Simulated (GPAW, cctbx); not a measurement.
# How far are the atoms of AlGa3N4 from free atoms?

Question: by how much does bonding change the structure factors of AlGa3N4?

The cell is our own: ordered zincblende alloy in the eight-atom cube, 1 of 4 Ga sites given to Al. All numbers below are calculated.

## 1. Relax the structure

The density hangs on the geometry, so cell and atoms are relaxed first, with the symmetry held. The cutoff is set higher than for the density because stress converges slowly with plane waves.

Settings: GPAW 26.7.0, PBE, 900 eV, 5×5×5 k-points, Fermi–Dirac width 0.02 eV, BFGS to 0.02 eV/Å.

```text
cell
1.0
     4.512500000    0.000000000    0.000000000
     0.000000000    4.512500000    0.000000000
     0.000000000    0.000000000    4.512500000
Al N Ga
1 4 3
Direct
0.000000000 0.000000000 0.000000000
0.250000000 0.250000000 0.250000000
0.250000000 0.750000000 0.750000000
0.750000000 0.250000000 0.750000000
0.750000000 0.750000000 0.250000000
0.000000000 0.500000000 0.500000000
0.500000000 0.000000000 0.500000000
0.500000000 0.500000000 0.000000000
```

```console
$ OMP_NUM_THREADS=1 mpirun -n 4 gpaw python run.py > gpaw.log
```

```text
BFGS:    0      -51.043849        1.396117
BFGS:    1      -51.145172        0.943719
BFGS:    2      -51.234406        0.242661
BFGS:    3      -51.237615        0.227990
BFGS:    4      -51.249396        0.111037
BFGS:    5      -51.253299        0.074063
BFGS:    6      -51.254090        0.021480
BFGS:    7      -51.254125        0.002330
cell  4.5526 4.5526 4.5526  90.00 90.00 90.00
volume 94.356 A^3, largest force 0.001 eV/A, largest stress 0.02 GPa
```

After 7 steps the volume has changed by +2.7 % and the energy by -0.210 eV; the largest stress left is 0.02 GPa. It took 51 s on 4 cores of Arm Neoverse V2 (shared host), peak memory 0.96 GiB.

Relaxed structure: P-43m (no. 215), a = 4.5526 Å, b = 4.5526 Å, c = 4.5526 Å, α = 90.00°, β = 90.00°, γ = 90.00°.

| atom | mult. | x | y | z |
| --- | --- | --- | --- | --- |
| Ga1 | 3 | 0 | 1/2 | 1/2 |
| Al1 | 1 | 0 | 0 | 0 |
| N1 | 4 | 0.2426 | 0.2426 | 0.2426 |

## 2. The all-electron density

X-rays see the whole electron density, so the PAW density is rebuilt with its core regions. Subtracting spherical free atoms from the same code cancels the cores and leaves the deformation density Δρ, the part due to bonding.

Settings: PBE, 600 eV, 5×5×5 k-points, Fermi–Dirac width 0.02 eV; primitive cell of 8 atoms.

```console
$ OMP_NUM_THREADS=1 mpirun -n 4 gpaw python run.py > gpaw.log
```

```text
|iter:   1|       0s |  -57.753371 | -0.24 |       |
|iter:   2|       0s |  -55.788656 | -1.53 | -0.56 |
|iter:   3|       1s |  -50.546402 | -0.20 | -0.62 |
...
|iter:   7|       3s |  -50.575322c| -5.84 | -3.05 |
|iter:   8|       3s |  -50.575322c| -7.20 | -4.08c|
|iter:   9|       3s |  -50.575322c| -7.60c| -4.62c|
```

```text
grid (54, 54, 54)  electrons 134.000  moved by bonding 2.405 e
deformation density beyond 0.5 A of the nuclei: max 0.339, min -0.108 e/A^3
atom        x       y       z   Voronoi charge  moment
Ga1    0.0000  0.5000  0.5000      0.449       0.00
Ga2    0.5000  0.0000  0.5000      0.449       0.00
Ga3    0.5000  0.5000  0.0000      0.449       0.00
Al4    0.0000  0.0000  0.0000      0.402       0.00
N 5    0.2426  0.2426  0.2426     -0.437       0.00
N 6    0.2426  0.7574  0.7574     -0.437       0.00
N 7    0.7574  0.2426  0.7574     -0.437       0.00
N 8    0.7574  0.7574  0.2426     -0.437       0.00
mean inner potential of superposed free atoms 18.489 V
total magnetic moment 0.000 muB
```

Deformation density in a plane through the shortest contact of the Al atom at the origin, in 0.01 e/Å³ (clipped at ±99); x from -1.6 to 3.5 Å, y from 2.4 down to -2.4 Å:

```text
  3   9   7   9  10   6   0  -3  -3  -3  -4  -4  -5  -6  -6  -4
 10  18   .   .   5   5   0  -2  -3  -3  -3  -3  -4  -4  -4  -4
 10  17   .   .  16   7   1  -3  -3  -3  -3  -3  -3  -4  -4  -4
  3  10  15  29  26  11  -1  -4  -3  -2  -1   0  -1  -2  -3  -3
 -2   1   7  13  11   0  -6  -4   1   4   5   8   7   1  -2  -3
 -4  -5  -6  -5  -2   .  -6   2  16  15   .   8  10   5  -1  -3
 -5  -7 -10  -8   .   .   .   8  27   .   .   .   7   5   0  -3
 -4  -6  -8  -8  -4   .  -6   2  16  18   .  17  13   5  -1  -3
 -4  -4  -5  -6  -8 -10 -10  -4   3   9  14  17  10   0  -4  -3
 -3  -3  -4  -4  -5  -7  -7  -5  -2   0   1  -3  -7  -9  -8  -2
 -3  -3  -3  -3  -4  -4  -5  -4  -4  -5  -8  -5   .   .  -8   1
 -3  -3  -3  -3  -3  -4  -4  -4  -4  -6  -8  -3   .   .  -7   3
 -3  -2  -2  -1  -2  -3  -4  -4  -4  -5  -7  -9  -6  -5  -8   0
```

Atoms in or within 0.15 Å of the plane: Ga (2.6, -1.9), Al (0.0, 0.0), N (1.9, 0.0), N (-0.6, 1.8) Å. Dots mark points within about 0.45 Å of a nucleus; large values next to them are atomic features.

N gains most (-0.44 e) and Ga loses most (+0.45 e); N is the most electronegative element, but the order of the others doesn't follow electronegativity. Such charges fall far short of formal ones, since overlapping free atoms already put density on their neighbours. Along the shortest contact from the Al atom at the map's origin, Al–N at 1.91 Å, Δρ is +0.18 e/Å³ at the midpoint; the highest value on the line, +0.34, lies at the edge of the range, 0.5 Å from N, and is an atomic rather than a bond feature: the build-up leans to one atom, as in a polar bond or on the flank of an anion. At the midpoints of other shortest contacts it is +0.10 (Ga–N, 1.99 Å), -0.05 (N–N, 3.12 Å), +0.02 (Ga–Ga, 3.22 Å) and +0.03 (Ga–Al, 3.22 Å) e/Å³. Point values carry grid noise of about 0.01 e/Å³. The run needed 9 iterations, 8.1 s.

## 3. From the density to structure factors

The Fourier components of Δρ, added to those of the free atoms, give the static X-ray structure factors; the Mott–Bethe relation turns them into the Fourier components V of the potential that fast electrons feel.

```text
static structure factors of the conventional cell: F in electrons, V (Mott-Bethe) in volts
   h  k  l      d  |F| table  |F| free   |F| DFT   change   |V| free  |V| DFT  change %
   0  1  0  4.5526    16.210    16.203    16.062   -0.141     0.499    0.641     28.5
   0  1  1  3.2192    16.570    16.567    16.499   -0.068     0.691    0.725      5.0
   1  1  1  2.6284    87.206    87.160    87.446    0.286     7.655    7.479     -2.3
   0  2  0  2.2763    64.635    64.527    63.464   -1.062     3.422    3.689      7.8
   0  2  1  2.0360    15.540    15.462    15.527    0.065     0.772    0.759     -1.7
   1  2  1  1.8586    14.402    14.313    14.346    0.033     0.674    0.664     -1.4
   0  2  2  1.6096    83.502    83.167    83.336    0.169     6.367    6.346     -0.3
   1  2  2  1.5175    12.434    12.352    12.358    0.005     0.488    0.487     -0.1
   0  3  0  1.5175    14.602    14.522    14.616    0.094     0.825    0.814     -1.3
   0  3  1  1.4397    12.659    12.586    12.677    0.090     0.563    0.554     -1.6
   1  3  1  1.3727    66.142    65.865    65.880    0.015     4.067    4.070      0.1
   2  2  2  1.3142    53.639    53.356    53.767    0.412     2.098    2.064     -1.6
   0  3  2  1.2627    10.238    10.186    10.201    0.014     0.305    0.304     -0.4
   1  3  2  1.2167    11.258    11.217    11.229    0.013     0.493    0.492     -0.1
```

The largest X-ray change is -1.06 e on 020, 1.6 % of |F|. For electrons V goes as (Z − F)/g², so a change of F counts against Z − F, which is small at low angle and wherever the atoms' terms cancel: |V| of 010 moves by +28.5 % (0.50 to 0.64 V) against -0.9 % in |F|. The last three rows still change by up to 0.41 e; the table stops while the angles are still low. The tabulated Hartree–Fock atoms differ from the free DFT atoms by up to 0.33 e, so the choice of reference atom matters too.

## 4. Answer

Bonding moves 2.40 e in the primitive cell of AlGa3N4 and changes the structure factors of the conventional cell in the table above by at most 1.06 e (020, 1.6 %). The shortest bond, Al–N, has Δρ = +0.18 e/Å³ at its midpoint, on a slope that rises towards one atom. Limits: static density, frozen cores, no spin–orbit coupling.

[Outputs are excerpts: Python notices, other lines and further rows are left out; steps that failed or that the build refused (PBEsol, TPSS) are not shown.]

[Logs are printed without paths, hosts, clocks, repeated set-up lines and the standing remarks that a program may print on its own settings, such as how far it seeks lower states.]
